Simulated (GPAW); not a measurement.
**STM contrast on WGe2N4 monolayer**

Wanted: filled- and empty-state images of WGe2N4 monolayer, with its work function.

Program: GPAW 26.7.0. Level of theory: GPAW, PAW setups; layer in a repeated cell with vacuum, relaxation of atoms and in-plane cell, in the first sound run; inputs show where later runs differ. Results are calculated unless marked as measured.

## (1) Set-up

The cell holds 7 atoms: 4 N, 2 Ge and 1 W. Cell: a = 3.020 Å, b = 3.020 Å, c = 25.364 Å, α = 90.0°, β = 90.0°, γ = 120.0°. Vacuum lies along c.

## (2) Relaxation

Forces are removed first; all later runs use this geometry.

Input file run.py:

```python
import json
import numpy as np
from ase import Atoms
from ase.filters import FrechetCellFilter
from ase.optimize import BFGS
from gpaw import GPAW, PW

slab = Atoms(
    ['N', 'Ge', 'N', 'W', 'N', 'Ge', 'N'],
    positions=[
        [0.00000, 0.00000, 9.00000],
        [-0.00000, 1.74360, 9.58776],
        [-0.00000, 1.74360, 11.42776],
        [0.00000, 0.00000, 12.68226],
        [-0.00000, 1.74360, 13.93676],
        [-0.00000, 1.74360, 15.77676],
        [0.00000, 0.00000, 16.36453]],
    cell=[[3.02, 0.0, 0.0], [-1.51, 2.6154, 0.0], [0.0, 0.0, 25.3645]],
    pbc=[True, True, True])

slab.calc = GPAW(mode=PW(600), xc='PBE', kpts={'size': (12, 12, 1), 'gamma': True},
                 occupations={'name': 'fermi-dirac', 'width': 0.05}, nbands='200%',
                 convergence={'density': 1e-05}, maxiter=200,
                 symmetry={'tolerance': 1e-3}, txt='slab.txt')
result = {}
# The in-plane cell is free; stress needs a cell that repeats along all three vectors
path = []
opt = BFGS(FrechetCellFilter(slab, mask=[1, 1, 0, 0, 0, 1]), maxstep=0.2)
opt.attach(lambda: path.append((slab.get_potential_energy(), slab.positions.tolist(), slab.get_forces().tolist())))
result['relaxed'] = bool(opt.run(fmax=0.02, steps=45))
result['path'] = path
result['cell'] = slab.cell.tolist()
print('in-plane lattice', slab.cell.cellpar().round(4)[[0, 1, 5]])
energy = slab.get_potential_energy()
fermi = slab.calc.get_fermi_level()
v = slab.calc.get_electrostatic_potential().mean((0, 1)) - fermi
n = slab.calc.get_pseudo_density().mean((0, 1))
L = slab.cell[2, 2]
z = np.arange(len(v)) * L / len(v)
low, high = slab.positions[:, 2].min(), slab.positions[:, 2].max()
below, above = np.interp([low - 6.8, high + 6.8], z, v)
slopes = [np.interp(x, z, np.gradient(v, z)) for x in (low - 6.8, high + 6.8)]
eps = np.array([[slab.calc.get_eigenvalues(k, s) for k in range(len(slab.calc.get_ibz_k_points()))]
                for s in range(slab.calc.get_number_of_spins())]) - fermi
top, bottom = eps[eps < 0].max(), eps[eps > 0].min()
dipole = slab.get_dipole_moment()[2]
print(f'energy {energy:.4f} eV, Fermi level {fermi:.4f} eV, dipole {dipole:.5f} e A')
print(f'potential 6.8 A off the faces, from the Fermi level: lower {below:.4f} eV, upper {above:.4f} eV')
print(f'slope of the potential there: lower {slopes[0]:.5f}, upper {slopes[1]:.5f} eV/A')
print(f'nearest levels on the mesh: {top:.4f} and {bottom:.4f} eV')
print('magnetic moment', round(slab.get_magnetic_moment(), 3))
result.update(energy=energy, fermi=fermi, dipole=dipole, below=below, above=above, slopes=slopes, edges=[top, bottom],
              z=z.tolist(), v=v.tolist(), n=n.tolist(), positions=slab.positions.tolist(),
              forces=slab.get_forces(apply_constraint=False).tolist(), moments=slab.get_magnetic_moments().tolist())
json.dump(result, open('result.json', 'w'))
```

Launch:

```
> OMP_NUM_THREADS=1 OPENBLAS_NUM_THREADS=1 python run.py
```

Log:

```text
Step          Energy          fmax
BFGS:    0      -54.962135        1.789818
BFGS:    1      -55.035951        0.691313
BFGS:    2      -55.060865        0.443252
BFGS:    3      -55.064299        0.357379
BFGS:    4      -55.062900        0.307941
BFGS:    5      -55.056140        0.384186
BFGS:    6      -55.044546        0.389432
BFGS:    7      -55.035623        0.206269
BFGS:    8      -55.033338        0.062261
BFGS:    9      -55.034359        0.057229
BFGS:   10      -55.038119        0.052780
BFGS:   11      -55.041031        0.042837
BFGS:   12      -55.042616        0.022273
BFGS:   13      -55.041598        0.003987
in-plane lattice [  2.9835   2.9835 120.    ]
energy -55.0416 eV, Fermi level 1.4244 eV, dipole 0.00205 e A
potential 6.8 A off the faces, from the Fermi level: lower 4.7399 eV, upper 4.7382 eV
slope of the potential there: lower -0.00031, upper 0.00115 eV/A
nearest levels on the mesh: -0.8917 and 0.8335 eV
magnetic moment 0.0
```

The job ended after 25 min (1 thread of Arm Neoverse V1, shared host; peak memory 0.51 GiB).

This step gave:

| Property | Result |
| --- | --- |
| dipole along the normal | 0.002053 e·Å |
| levels nearest the Fermi level on the mesh | -0.8917, 0.8335 eV from the Fermi level |

The electrostatic potential energy of an electron (without an applied field's), less the Fermi level, planar mean oscillates, so the rows of the table below give means over windows of 1.06 Å about each position, cut where the curve ends. Its maxima inside the range that stand out by 2 % of the span (Å: eV): 10.7: -0.449, 11.8: -9.53, 13.6: -9.53, 14.6: -0.452. Its minima: 9.5: -24.3, 11.4: -13.3, 12.7: -28.6, 13.9: -13.3, 15.9: -24.4.

The electrostatic potential energy of an electron (without an applied field's), less the Fermi level, planar mean by z; means over each step:

| z (Å) | electrostatic potential energy of an electron (without an applied field's), less the Fermi level, planar mean (eV) |
| --- | --- |
| 0.53 | 4.74 |
| 1.59 | 4.74 |
| 2.65 | 4.74 |
| 3.71 | 4.74 |
| 4.77 | 4.74 |
| 5.83 | 4.73 |
| 6.89 | 4.67 |
| 7.95 | 2.30 |
| 9.01 | -18.1 |
| 10.07 | -11.6 |
| 11.13 | -6.12 |
| 12.19 | -17.7 |
| 13.25 | -16.5 |
| 14.31 | -5.39 |
| 15.37 | -13.2 |
| 16.43 | -16.6 |
| 17.49 | 2.83 |
| 18.55 | 4.68 |
| 19.61 | 4.73 |
| 20.67 | 4.73 |
| 21.73 | 4.74 |
| 22.79 | 4.74 |
| 23.85 | 4.74 |
| 24.91 | 4.74 |

The pseudo valence density, planar mean by z:

| z (Å) | pseudo valence density, planar mean (e/Å³) |
| --- | --- |
| 6 | 1.4e-4 |
| 7 | 0.00382 |
| 8 | 0.117 |
| 9 | 0.877 |
| 10 | 0.310 |
| 11 | 0.438 |
| 12 | 0.699 |
| 13 | 1.17 |
| 14 | 0.704 |
| 15 | 0.226 |
| 16 | 0.470 |
| 17 | 0.372 |
| 18 | 0.0129 |
| 19 | 4.7e-4 |
| 20 | 1.9e-5 |

The relaxation lowered the energy of the cell by 0.0795 eV (energies extrapolated to zero smearing; the optimiser's log prints free energies). The largest force left on a free atom is 0.0040 eV/Å.

## (3) The slab's potential

With the geometry fixed, the planar mean of the potential gives the vacuum level on each side.

This step: GPAW, PAW setups; slab in vacuum (GPAW 26.7.0).

The cell differs from the one that the last finished run ended in (c 25.364 → 25.595 Å).

Input file run.py:

```python
import json
import numpy as np
from ase import Atoms
from ase.dft.stm import STM
from gpaw import GPAW, PW

slab = Atoms(
    ['N', 'Ge', 'N', 'W', 'N', 'Ge', 'N'],
    positions=[
        [0.00000, 0.00000, 9.00000],
        [0.00000, 1.72251, 9.67116],
        [0.00000, 1.72251, 11.56526],
        [-0.00000, -0.00000, 12.79728],
        [-0.00000, 1.72251, 14.02929],
        [0.00000, 1.72251, 15.92340],
        [0.00000, -0.00000, 16.59456]],
    cell=[[2.98348, -0.0, 0.0], [-1.49174, 2.58377, 0.0], [0.0, 0.0, 25.5946]],
    pbc=[True, True, False])

slab.calc = GPAW(mode=PW(500), xc='PBE', kpts={'size': (12, 12, 1), 'gamma': True},
                 occupations={'name': 'fermi-dirac', 'width': 0.05}, nbands='200%',
                 convergence={'density': 1e-05}, maxiter=200,
                 poissonsolver={'dipolelayer': 'xy'},
                 symmetry={'tolerance': 1e-3}, txt='slab.txt')
result = {}
energy = slab.get_potential_energy()
fermi = slab.calc.get_fermi_level()
v = slab.calc.get_electrostatic_potential().mean((0, 1)) - fermi
n = slab.calc.get_pseudo_density().mean((0, 1))
L = slab.cell[2, 2]
z = np.arange(len(v)) * L / len(v)
low, high = slab.positions[:, 2].min(), slab.positions[:, 2].max()
below, above = np.interp([low - 6.8, high + 6.8], z, v)
slopes = [np.interp(x, z, np.gradient(v, z)) for x in (low - 6.8, high + 6.8)]
eps = np.array([[slab.calc.get_eigenvalues(k, s) for k in range(len(slab.calc.get_ibz_k_points()))]
                for s in range(slab.calc.get_number_of_spins())]) - fermi
top, bottom = eps[eps < 0].max(), eps[eps > 0].min()
dipole = slab.get_dipole_moment()[2]
print(f'energy {energy:.4f} eV, Fermi level {fermi:.4f} eV, dipole {dipole:.5f} e A')
print(f'potential 6.8 A off the faces, from the Fermi level: lower {below:.4f} eV, upper {above:.4f} eV')
print(f'slope of the potential there: lower {slopes[0]:.5f}, upper {slopes[1]:.5f} eV/A')
print(f'nearest levels on the mesh: {top:.4f} and {bottom:.4f} eV')
print('magnetic moment', round(slab.get_magnetic_moment(), 3))
result.update(energy=energy, fermi=fermi, dipole=dipole, below=below, above=above, slopes=slopes, edges=[top, bottom],
              z=z.tolist(), v=v.tolist(), n=n.tolist(), positions=slab.positions.tolist(),
              forces=slab.get_forces(apply_constraint=False).tolist(), moments=slab.get_magnetic_moments().tolist())

# Images need the states of the whole zone, up to time reversal
slab.calc = slab.calc.fixed_density(symmetry={'point_group': False}, txt='states.txt', nbands='290%',
                                    convergence={'bands': 'CBM+1.8'})
stm = STM(slab)
result['stm'] = []
for bias in [-2.0, -1.0, 1.5]:
    height = high + 3.5
    current = stm.get_averaged_current(bias, height)
    x, y, h = stm.scan(bias, current)
    i, f = divmod(height / L * stm.ldos.shape[2], 1)
    I = abs((1 - f) * stm.ldos[:, :, int(i)] + f * stm.ldos[:, :, int(i) + 1])
    print(f'bias {bias} V: mean current at 3.5 A {current:.4e}, corrugation {np.ptp(h):.4f} A')
    result['stm'].append(dict(bias=bias, current=current, h=(h - high).tolist(), I=I.tolist()))
json.dump(result, open('result.json', 'w'))
```

Log:

```text
energy -53.3784 eV, Fermi level 1.3926 eV, dipole 0.00077 e A
potential 6.8 A off the faces, from the Fermi level: lower 4.7059 eV, upper 4.7260 eV
slope of the potential there: lower -0.00064, upper 0.00064 eV/A
nearest levels on the mesh: -0.8941 and 0.8368 eV
magnetic moment 0.0
bias -2.0 V: mean current at 3.5 A 1.1120e-06, corrugation 0.1187 A
bias -1.0 V: mean current at 3.5 A 8.2227e-07, corrugation 0.2493 A
bias 1.5 V: mean current at 3.5 A 2.0539e-05, corrugation 0.0454 A
```

It took 5.8 min on 1 thread; peak memory 0.8 GiB.

Numbers from this step:

```yaml
dipole_along_the_normal: 7.65e-4 e·Å
levels_nearest_the_fermi_level_on_the_mesh: -0.8941, 0.8368 eV from the Fermi level
upper_work_function: 4.726 eV
lower_work_function: 4.706 eV
corrugation_minus_2: 0.1187 Å
corrugation_minus_1: 0.2493 Å
corrugation_1p5: 0.04541 Å
upper_ionisation_energy: 5.620 eV
```

The electrostatic potential energy of an electron (without an applied field's), less the Fermi level, planar mean oscillates, so the rows of the table below give means over windows of 1.04 Å about each position, cut where the curve ends. Its maxima inside the range that stand out by 2 % of the span (Å: eV): 10.9: -0.489, 11.9: -9.49, 13.7: -9.49, 14.7: -0.480. Its minima: 9.7: -24.3, 11.6: -13.4, 12.8: -28.6, 14.0: -13.4, 15.9: -24.2.

Table of electrostatic potential energy of an electron (without an applied field's), less the Fermi level, planar mean by z; means over each step:

| z (Å) | electrostatic potential energy of an electron (without an applied field's), less the Fermi level, planar mean (eV) |
| --- | --- |
| 0.52 | 4.71 |
| 1.56 | 4.71 |
| 2.60 | 4.71 |
| 3.64 | 4.70 |
| 4.68 | 4.70 |
| 5.72 | 4.70 |
| 6.76 | 4.67 |
| 7.80 | 3.71 |
| 8.84 | -12.1 |
| 9.88 | -17.6 |
| 10.92 | -3.14 |
| 11.96 | -13.0 |
| 13.00 | -22.1 |
| 14.04 | -8.95 |
| 15.08 | -5.11 |
| 16.12 | -21.5 |
| 17.16 | -3.04 |
| 18.20 | 4.46 |
| 19.24 | 4.71 |
| 20.28 | 4.72 |
| 21.32 | 4.72 |
| 22.36 | 4.72 |
| 23.40 | 4.73 |
| 24.44 | 4.73 |
| 25.48 | 4.72 |

The pseudo valence density, planar mean oscillates, so the rows of the table below give means over windows of 1 Å about each position, cut where the curve ends. Its maxima inside the range that stand out by 2 % of the span (Å: e/Å³): 9.1: 0.881, 10.0: 0.314, 11.8: 0.769, 12.7: 1.65, 13.8: 0.769, 15.5: 0.314, 16.5: 0.881. Its minima: 9.7: 0.169, 10.6: 0.215, 12.1: 0.693, 13.5: 0.693, 15.0: 0.215, 15.9: 0.169.

Table of pseudo valence density, planar mean by z; means over each step:

| z (Å) | pseudo valence density, planar mean (e/Å³) |
| --- | --- |
| 6 | 1.6e-4 |
| 7 | 0.00423 |
| 8 | 0.121 |
| 9 | 0.695 |
| 10 | 0.262 |
| 11 | 0.402 |
| 12 | 0.796 |
| 13 | 1.25 |
| 14 | 0.670 |
| 15 | 0.278 |
| 16 | 0.442 |
| 17 | 0.497 |
| 18 | 0.0317 |
| 19 | 0.00111 |
| 20 | 4.4e-5 |

Tip height over the top atom over a1 and a2. Sample bias -2 V, constant current at the mean current 3.5 Å over the top atom.

Ten even steps from '0' (3.44 Å) to '9' (3.56 Å):
```
1356886556886531
4568974447986544
5689853358986555
6898533358986555
7875333357876666
6643333346666866
6543333456557755
6545554565344435
6678876653222235
6899986532212235
7888876542112456
6666666742224766
5555568742247865
4345566533356655
1145566555566554
0145676666676541
```
Columns: a1 from 0 to 0.938; rows upwards: a2 from 0 to 0.938.

Local density of states summed over the bias window over a1 and a2. Sample bias -2 V, constant height 3.5 Å over the top atom.

Ten even steps from '_' (0.88 × 1e-6 arbitrary) to '@' (1.24 × 1e-6 arbitrary):
```
::++**##%%@@########@@%%##**++::
++**##%%@@%%**++**%%@@%%##**++++
**##%%@@@@**====**@@@@%%##******
##%%@@@@**==--==**@@@@%%##******
%%@@%%**==----==**%%@@%%########
%%##**==------==**##%%####%%####
####++========++####****####****
####**********####**==++**++==**
####%%@@@@%%####**==--------==**
%%@@@@@@@@@@%%**==--::..::--==**
%%%%%%%%%%%%##**++--....--++**##
################**--::--**######
**********##%%##++----++##%%##**
++++++****####**======**####****
::::++****####********####****++
__::++**##%%%%######%%%%##**++::
```
Columns: a1 from 0 to 0.938; rows upwards: a2 from 0 to 0.938.

Tip height over the top atom over a1 and a2. Sample bias -1 V, constant current at the mean current 3.5 Å over the top atom.

Values in Å, 16 rows by 16 columns:
```
3.45 3.48 3.49 3.51 3.53 3.52 3.51 3.51 3.51 3.51 3.52 3.53 3.51 3.49 3.48 3.45
3.49 3.49 3.50 3.54 3.55 3.52 3.49 3.49 3.49 3.52 3.55 3.54 3.50 3.49 3.49 3.48
3.50 3.51 3.54 3.56 3.54 3.50 3.48 3.48 3.50 3.54 3.56 3.54 3.51 3.50 3.50 3.50
3.51 3.53 3.55 3.54 3.51 3.49 3.48 3.49 3.51 3.54 3.55 3.53 3.51 3.50 3.50 3.50
3.52 3.52 3.52 3.50 3.49 3.48 3.48 3.49 3.50 3.52 3.52 3.52 3.51 3.51 3.51 3.51
3.51 3.51 3.49 3.48 3.48 3.48 3.48 3.48 3.49 3.51 3.51 3.50 3.52 3.54 3.52 3.50
3.51 3.51 3.49 3.48 3.49 3.49 3.48 3.49 3.51 3.51 3.50 3.50 3.54 3.54 3.50 3.50
3.52 3.51 3.49 3.50 3.51 3.50 3.49 3.51 3.52 3.50 3.48 3.50 3.52 3.50 3.48 3.50
3.51 3.51 3.52 3.54 3.54 3.52 3.51 3.51 3.50 3.48 3.47 3.48 3.48 3.47 3.48 3.50
3.51 3.52 3.55 3.56 3.55 3.52 3.51 3.50 3.48 3.47 3.47 3.47 3.47 3.47 3.48 3.50
3.52 3.53 3.54 3.54 3.53 3.52 3.50 3.50 3.50 3.48 3.47 3.47 3.48 3.50 3.50 3.50
3.51 3.51 3.50 3.51 3.51 3.51 3.52 3.54 3.52 3.48 3.47 3.48 3.52 3.54 3.52 3.51
3.50 3.49 3.49 3.50 3.50 3.51 3.54 3.54 3.50 3.47 3.47 3.50 3.54 3.54 3.51 3.50
3.49 3.48 3.49 3.50 3.50 3.51 3.52 3.50 3.48 3.48 3.48 3.50 3.52 3.51 3.50 3.50
3.45 3.45 3.48 3.50 3.50 3.51 3.50 3.50 3.50 3.50 3.50 3.50 3.51 3.50 3.50 3.48
3.70 3.45 3.49 3.50 3.51 3.52 3.51 3.51 3.52 3.51 3.51 3.52 3.51 3.50 3.49 3.45
```
Columns: a1 from 0 to 0.938; rows upwards: a2 from 0 to 0.938.

Local density of states summed over the bias window over a1 and a2. Sample bias -1 V, constant height 3.5 Å over the top atom.

Ten even steps from '0' (6.50 × 1e-7 arbitrary) to '9' (9.23 × 1e-7 arbitrary):
```
2456876776786542
5568975457986554
6689964469986655
6899743479986656
7776433467776666
7654333456767876
7744444477668866
8756765786467646
7679976764344346
7799977643222346
7888876664224666
6666667874247876
6556668863368866
5455567644467655
2245666666666654
0256677787776652
```
Columns: a1 from 0 to 0.938; rows upwards: a2 from 0 to 0.938.

Tip height over the top atom over a1 and a2. Sample bias 1.5 V, constant current at the mean current 3.5 Å over the top atom.

Values in Å, 16 rows by 16 columns:
```
3.494 3.497 3.502 3.512 3.515 3.508 3.501 3.502 3.502 3.501 3.508 3.515 3.512 3.502 3.497 3.494
3.502 3.502 3.505 3.514 3.517 3.508 3.501 3.501 3.501 3.508 3.517 3.514 3.505 3.502 3.502 3.501
3.514 3.512 3.514 3.519 3.511 3.496 3.490 3.490 3.496 3.511 3.519 3.514 3.512 3.514 3.510 3.510
3.516 3.515 3.517 3.511 3.492 3.482 3.481 3.482 3.492 3.511 3.517 3.515 3.516 3.514 3.509 3.514
3.508 3.508 3.508 3.496 3.482 3.478 3.478 3.482 3.496 3.508 3.508 3.508 3.512 3.510 3.510 3.512
3.500 3.501 3.501 3.490 3.481 3.478 3.481 3.490 3.501 3.501 3.500 3.507 3.513 3.514 3.513 3.507
3.499 3.502 3.501 3.490 3.482 3.482 3.490 3.501 3.502 3.499 3.501 3.506 3.508 3.508 3.506 3.501
3.500 3.502 3.501 3.496 3.492 3.496 3.501 3.502 3.500 3.499 3.496 3.490 3.488 3.490 3.496 3.499
3.499 3.501 3.508 3.511 3.511 3.508 3.501 3.499 3.499 3.492 3.481 3.476 3.476 3.481 3.492 3.499
3.500 3.508 3.517 3.519 3.517 3.508 3.500 3.501 3.496 3.481 3.474 3.474 3.474 3.481 3.496 3.501
3.508 3.515 3.514 3.514 3.515 3.508 3.507 3.506 3.490 3.476 3.474 3.474 3.476 3.490 3.506 3.507
3.516 3.512 3.505 3.512 3.516 3.512 3.513 3.508 3.488 3.476 3.474 3.476 3.488 3.508 3.513 3.512
3.514 3.502 3.502 3.514 3.514 3.510 3.514 3.508 3.490 3.481 3.481 3.490 3.508 3.514 3.510 3.514
3.502 3.497 3.502 3.510 3.509 3.510 3.513 3.506 3.496 3.492 3.496 3.506 3.513 3.510 3.509 3.510
3.494 3.494 3.501 3.510 3.514 3.512 3.507 3.501 3.499 3.499 3.501 3.507 3.512 3.514 3.510 3.501
3.491 3.494 3.502 3.514 3.516 3.508 3.500 3.499 3.500 3.499 3.500 3.508 3.516 3.514 3.502 3.494
```
Columns: a1 from 0 to 0.938; rows upwards: a2 from 0 to 0.938.

Local density of states summed over the bias window over a1 and a2. Sample bias 1.5 V, constant height 3.5 Å over the top atom.

Ten even steps from '_' (1.90 × 1e-5 arbitrary) to '@' (2.12 × 1e-5 arbitrary):
```
++**##@@@@%%########%%@@@@##**++
######@@@@%%######%%@@@@########
@@@@@@@@%%**++++**%%@@@@@@@@%%%%
@@@@@@%%++::::::++%%@@@@@@@@%%@@
%%%%%%**::....::**%%%%%%@@%%%%@@
######++::..::++######%%@@@@@@%%
**####++::::++####**##%%%%%%%%##
######**++**######****++==++****
**##%%%%%%%%##****++::....::++**
##%%@@@@@@%%####**::______::**##
%%@@@@@@@@%%%%%%++..____..++%%%%
@@@@##@@@@@@@@%%==..__..==%%@@@@
@@####@@@@%%@@%%++::::++%%@@%%@@
##**##%%%%%%@@%%**++**%%@@%%%%%%
++++##%%@@@@%%##****##%%@@@@%%##
==++##@@@@%%##**##**##%%@@@@##++
```
Columns: a1 from 0 to 0.938; rows upwards: a2 from 0 to 0.938.

Force by atom:

| atom | x (eV/Å) | y (eV/Å) | z (eV/Å) | size |
| --- | --- | --- | --- | --- |
| N1 | 0.0000 | 0.0000 | -0.0262 | 0.0262 |
| Ge2 | 0.0000 | 0.0000 | 0.0654 | 0.0654 |
| N3 | 0.0000 | 0.0000 | -0.0626 | 0.0626 |
| W4 | 0.0000 | 0.0000 | 0.0000 | 0.0000 |
| N5 | 0.0000 | 0.0000 | 0.0626 | 0.0626 |
| Ge6 | 0.0000 | 0.0000 | -0.0654 | 0.0654 |
| N7 | 0.0000 | 0.0000 | 0.0262 | 0.0262 |

The layer is gapped, so the Fermi level lies somewhere inside the gap, set by smearing and numerics, and these work functions are no property of the material; the band edges below the vacuum level are. The potential is flat to 6.4e-4 eV/Å where it is read, so the vacuum is wide enough.

## (4) Outcome

```json
{"work function, upper and lower face (Fermi level placed in the gap by the smearing)": "4.726 and 4.706 eV", "ionisation energy from the upper face (highest filled level on the mesh)": "5.62 eV", "electron affinity from the upper face (lowest empty Kohn-Sham level on the mesh)": "3.89 eV", "dipole along the normal": "7.7e-4 e Å, near the numerical noise", "corrugation at -2 V": "0.119 Å as printed, 0.024 Å or less without short-wave noise", "corrugation at -1 V": "0.249 Å as printed, 0.014 Å or less without short-wave noise", "corrugation at 1.5 V": "0.0454 Å as printed, 0.024 Å or less without short-wave noise"}
```

In words: At -2 V, -1 V and 1.5 V GPAW's map carries short-wave noise, which can't be real at this height: without waves under 1.5 Å it spans 0.024 Å against 0.12 Å printed, 0.014 Å against 0.25 Å printed and 0.024 Å against 0.045 Å printed. The reading below uses the filtered value, which may still be too high. In GPAW's constant-current maps the tip height varies by under 0.05 Å at every bias shown (0.024 Å at most), which is near the numerical ripple of the maps: an s-wave tip would see an almost flat surface. Negative sample bias images filled states, positive bias empty ones. The levels nearest the Fermi level on the mesh lie 1.73 eV apart, so the slab is gapped there: the smearing puts the Fermi level inside the gap, and from either face the ionisation energy is the work function plus 0.89 eV. Both are Kohn-Sham levels on the mesh, and semilocal gaps are too small, so the affinity tends to come out too large and the ionisation energy too small. The images are of Tersoff-Hamann type: an s-wave tip, no tip-sample forces, heights closer than in a microscope. With elements this heavy, spin-orbit coupling can move band edges by tenths of an eV. Biases count from a Fermi level whose place in the gap is arbitrary, so only their reach past the band edges has a meaning. The small printed dipole stands for a step of -18 meV from the lower to the upper face, and the probes find 20 meV; values this small are near the numerical noise of both. The layer's cell and atoms come from the relaxation; spin-orbit coupling and temperature are left out.

[Logs are printed without paths, hosts, clocks, repeated set-up lines and the standing remarks that a program may print on its own settings, such as how far it seeks lower states.]

[Hosts, paths, dates, database ids (printed as entryN), source tags and the programs' standing remarks are cut or masked in the printed files.]
